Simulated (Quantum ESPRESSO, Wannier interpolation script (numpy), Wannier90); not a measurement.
# honeycomb As sheet capped with H on both sides: intrinsic spin Hall effect, part 3 of 3

Aim: the intrinsic spin Hall conductivity of honeycomb As sheet capped with H on both sides and its change with filling.

Quantum ESPRESSO and Wannier90; PBE, plane waves, spinors with spin–orbit coupling; Wannier interpolation.

So far. Step 3 (Relaxation): Over 7 geometries the lattice constant goes from 4.511 to 4.574 Å and the thickness between the outer atoms from 3.05 to 3.06 Å; the total force ends at 7.0e-4 eV/Å. Step 4 (The state with spin–orbit coupling): The run, held to time reversal, converged; its Fermi energy lies at -1.22 eV on this program's zero.

### 10. Berry-phase sums

Level of this step: Wannier interpolation of PBE plane-wave DFT on spinors with spin-orbit coupling, PseudoDojo norm-conserving fully relativistic potentials; rigid bands, intrinsic parts (Wannier interpolation script (numpy)).

Now the model is summed over the zone. Several meshes show the convergence; the finer ones use the symmetry of the state to skip equivalent points.

A script takes Wannier90's subspace and gauge as they are, with no iterations of its own, and reads the exact spin matrices. Pairs of states closer than 0.02 eV are damped in the spin and orbital sums (the key broadening serves the optics alone). Meshes are rounded to multiples of the Wannier mesh, and the results are averaged over the point group, which imposes its zeros and equalities. The cell holds 16.1 Å along the normal, vacuum included. Logs give S/cm of that cell; tables and results give the sheet's conductance, and components with a current or field along the normal have no meaning.

File berry.in:

```
seed = w
model = wannier90
reduce_mesh = true
fermi_energy = -1.25499
temperature = 100
threads = 4
meshes = 40 40 1  88 88 1  132 132 1
outer_window = -15.16 11.1
frozen_window = -15.16 1.82
broadening = 0.2
filled_bands = 12
```

Command:

```
$ python berry.py berry.in
```

What it wrote:

```text
Wannier interpolation of Berry-phase quantities

 bands 68, functions 20, k-points 16 (4 4 1), neighbours 8
 states in the outer window: 54 to 66; frozen: 14 to 18
 subspace: Omega_I = 31.1759 A^2 [...]; least singular value of the projections 4.18e-01; [...]; share on the trial orbitals 0.9247
 total spread 41.4292 A^2
   n      centre (A)                     spread (A^2)
   1    0.0000    2.6406    8.0952     1.3766
   2    0.0000    2.6406    8.0952     1.3766
   3    0.0000    2.6406    7.6661     2.8021
   4    0.0000    2.6406    7.6661     2.8021
   5    0.0000    2.7496    8.0787     2.1587
   6    0.0000    2.7496    8.0787     2.1587
[...]
sums are averaged over 24 operations of the point group (12 with time reversal)
 model ready after 0 s

 anomalous Hall conductivity at the Fermi level (S/cm)
   mesh            T = 0: yz          zx          xy    |  T: yz          zx          xy       seconds   points summed
   40   40    1          0.0         0.0         0.0  |         0.0         0.0         0.0       0.4      1600
   88   88    1          0.0         0.0         0.0  |         0.0         0.0         0.0       0.2       832
  132  132    1          0.0         0.0         0.0  |         0.0         0.0         0.0       0.4      1728
 mesh 40 40 1: spin Hall z:xy x:yz y:zx      64.8      -0.3      -0.1; orbital     212.4       9.9      -6.4; Nernst   0.000   0.000   0.000
 mesh 88 88 1: spin Hall z:xy x:yz y:zx      63.9      -0.3      -0.1; orbital     212.1      10.0      -6.4; Nernst   0.000   0.000   0.000
 mesh 132 132 1: spin Hall z:xy x:yz y:zx      62.6      -0.3      -0.1; orbital     211.7       9.9      -6.5; Nernst   0.000   0.000   0.000
 largest part removed by the averaging on the shifted mesh 40 40 1 (noise of model and mesh): ahc 0, shc 0, ohc 1

 at the Fermi level, T = 100 K: states below 11.972, density of states 0.153 /eV a cell
[...]
plasma energies xx yy zz (eV):    1.228    1.228    0.000
[...]
spin Hall conductivity ((hbar/e) S/cm); rows current, columns field
   x        -0.2        0.0        0.0
             0.0        0.2       -0.3
             0.0        0.1        0.0
   y         0.0        0.2        0.3
             0.2        0.0        0.0
            -0.1        0.0        0.0
   z         0.0       62.6        0.0
           -62.6        0.0        0.0
             0.0        0.0        0.0
 orbital (atom-centred) Hall conductivity ((hbar/e) S/cm); rows current, columns field
   x       -69.2        0.0        0.0
             0.0       69.2        9.9
             0.0        6.5        0.0
   y         0.0       69.2       -9.9
            69.2        0.0        0.0
            -6.5        0.0        0.0
   z         0.0      211.7        0.0
          -211.7        0.0        0.0
             0.0        0.0        0.0
[...]
hybrid Wannier centres of the lowest 12 bands of the model
   normal  place   least direct gap (eV)   Z2
   b3      0.0          0.236                  1

 done after 2 s
```

Run time: 1.8 s. Hardware: 4 threads of Arm Neoverse V2, shared host; peak memory 0.11 GiB.

The model misses the run's bands near the Fermi energy by more than 50 meV r.m.s. or 400 meV, so its sums are not taken as properties.

This step gave:

| Property | Result |
| --- | --- |
| least singular value of the projections | 0.4176 |
| miss along the path near the Fermi energy, r.m.s. | 0.052 eV |
| miss along the path near the Fermi energy, largest | 0.1854 eV |

### 11. Spin Hall conductivity by postw90

postw90 gives one component by its own formula, as a check of size and sign.

File w.win:

```
(the same file with)
berry = true
berry_task = shc
shc_method = qiao
berry_kmesh = 40 40 1
shc_alpha = 1
shc_beta = 2
shc_gamma = 3
kubo_adpt_smr = false
kubo_smr_fixed_en_width = 0.1
fermi_energy_min = -2.2550
fermi_energy_max = -0.2550
fermi_energy_step = 0.1
```

Command:

```
$ OMP_NUM_THREADS=1 mpirun -n 4 postw90.x w > shc.out
```

What it wrote:

```text
[excerpt: banners, tables of k-points and intermediate centres left out]
                                    SYSTEM
                                    ------
                              Lattice Vectors (Ang)
                    a_1     4.573597   0.000000   0.000000
                    a_2    -2.286798   3.960851   0.000000
                    a_3     0.000000   0.000000  16.150000
                   Unit Cell Volume:     292.56263  (Ang^3)
                        Reciprocal-Space Vectors (Ang^-1)
                    b_1     1.373795   0.793161  -0.000000
                    b_2     0.000000   1.586322   0.000000
                    b_3     0.000000  -0.000000   0.389052
 *----------------------------------------------------------------------------*
 |   Site       Fractional Coordinate          Cartesian Coordinate (Ang)     |
 +----------------------------------------------------------------------------+
 | as   1   0.33333   0.66667   0.49981   |   -0.00000   2.64057   8.07188    |
 | as   2   0.66667   0.33333   0.50019   |    2.28680   1.32028   8.07812    |
 | h    1   0.33333   0.66667   0.59466   |   -0.00000   2.64057   9.60370    |
 | h    2   0.66667   0.33333   0.40534   |    2.28680   1.32028   6.54630    |
 *----------------------------------------------------------------------------*
 *-------------------------------- POSTW90 -----------------------------------*
 |  Number of Wannier Functions               :                20             |
 |  Number of electrons per state             :                 1             |
 |  Scissor shift applied to conduction bands :             0.000             |
 |  Number of valence bands                   :       not defined             |
 |  Fermi energy     :      21 steps from   -2.255 to   -0.255 eV             |
[... cut ...]
 | Completeness relation is fully satisfied [Eq. (B1), PRB 56, 12847 (1997)]  |
 +----------------------------------------------------------------------------+
 |                  b_k Vectors (Ang^-1) and Weights (Ang^2)                  |
 |                  ----------------------------------------                  |
 |            No.         b_k(x)      b_k(y)      b_k(z)        w_b           |
 |            ---        --------------------------------     --------        |
 +----------------------------------------------------------------------------+
 |                           b_k Directions (Ang^-1)                          |
 |                           -----------------------                          |
 |            No.           x           y           z                         |
 |            ---        --------------------------------                     |
 +----------------------------------------------------------------------------+
 Reading restart information from file w.chk :
 written on   at 00:01:32 ... done
 Reading overlaps from w.mmn in get_AA_R
 Computed and read Wannier centres different. This can happen for guiding_centres=T
 Reading spin matrices from w.spn in get_SS_R : Created
 Reading spin matrices from w.spn in get_SHC_R : Created
 Reading overlaps from w.mmn in get_SHC_R
 Properties calculated in module  b e r r y
   * Spin Hall Conductivity
     Qiao's SHC (Phys.Rev.B 98.214402)
     Fermi energy scan
 Calculation started
 Interpolation grid: 40 40 1
 Using fixed smearing
       fixed smearing width    0.100 eV
 Output data files related to Spin Hall conductivity:
   * w-shc-fermiscan.dat
 All done: postw90 exiting
```

T = 0 K, mesh [40, 40, 1]. Spin Hall conductivity, z:xy against shift of the Fermi energy, zero at the Fermi energy typed for the model:

```tsv
shift of the Fermi energy (eV)	spin Hall conductivity, z:xy ((hbar/e) e²/h)
-1.000	0.089
-0.900	0.093
-0.800	0.101
-0.700	0.108
-0.600	0.116
-0.500	0.125
-0.400	0.135
-0.300	0.159
-0.200	0.173
-0.100	0.196
0.000	0.244
0.100	0.339
0.200	0.421
0.300	0.862
0.400	0.862
0.500	0.862
0.600	0.421
0.700	0.339
0.800	0.614
0.900	0.949
1.000	0.835
```

The scan is centred on the Fermi energy typed for the model. At zero temperature and on this coarse mesh it is a rough check.

### 12. Summary of results

| Quantity | Value |
| --- | --- |
| Hall conductivities | none obtained |

**Reading.** No Hall value is taken from this chain: the model missed its limits, as told above.

[Logs and program files are shortened in this print: banners, set-up blocks, solver, clock and traceback lines can be left out without a mark of their own.]

[Logs are printed without paths, hosts, clocks, repeated set-up lines and the standing remarks that a program may print on its own settings, such as how far it seeks lower states.]

[Hosts, paths, dates, database ids (printed as entryN), source tags and the programs' standing remarks are cut or masked in the printed files.]

[Where a cell is said to come from a database of computed structures, the database is the Materials Project.]

[Lattice constants of own cells that a recipe calls measured were typed without a cited source.]

[This study's Quantum ESPRESSO runs used version 7.5.]
